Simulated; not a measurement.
# Calculated records

```
! title: Stack of 1T-CoCl2 under 1T-TiSSe, unshifted in a perpendicular field
! method: plane-wave DFT, PBE+U-D3(BJ), built-in PAW (and 1 further level or step)
! program: unnamed code
! settings of one run: cutoff 420 eV, 18×18×1 k-mesh, smearing width 0.05 eV, collinear spin, 2 layers, stack of 1T-CoCl2 under 1T-TiSSe, unshifted, PAW set soft 2, Hubbard terms Co d U_eff 4 eV, starting moments 0.11 2.63 0.11 0 0 0 μB
! cost: 9 runs, 41 min in all on 4 threads of Arm Neoverse V1, shared host (the runs of this entry)
! notes: The run is spin-polarised, with a total moment of 3.00 μB a cell (absolute 3.03). The program’s warnings: filled band counts differ across k points, stability check not made and xc potential rough in thin density. There is no gap over 0.03 eV, with or without the field. Spin-orbit coupling is left out.
! gap without field: none
! work function, upper face: 5.50 eV
! step between the vacuum levels: 0.165 eV
! equivalent conductor thickness, atoms held: 9.09 Å
CELL_PARAMETERS angstrom
3.48816 0.00000 0.00000
-1.74408 3.02084 0.00000
0.00000 0.00000 26.79885
ATOMIC_POSITIONS crystal
Cl 0.66667 0.33333 0.33584
Co 0.00000 0.00000 0.38726
Cl 0.33333 0.66667 0.43841
Se 0.66667 0.33333 0.55476
Ti 0.00000 0.00000 0.61467
S 0.33333 0.66667 0.66416
```

[Logs are printed without paths, hosts, clocks, repeated set-up lines and the standing remarks that a program may print on its own settings, such as how far it seeks lower states.]

[Hosts, paths, dates, database ids (printed as entryN), source tags and the programs' standing remarks are cut or masked in the printed files.]

[Maps of the electrostatic potential energy from the program leave out the sawtooth potential of an applied field or a dipole correction, so their vacuum need not be flat; planar profiles and work functions include it.]
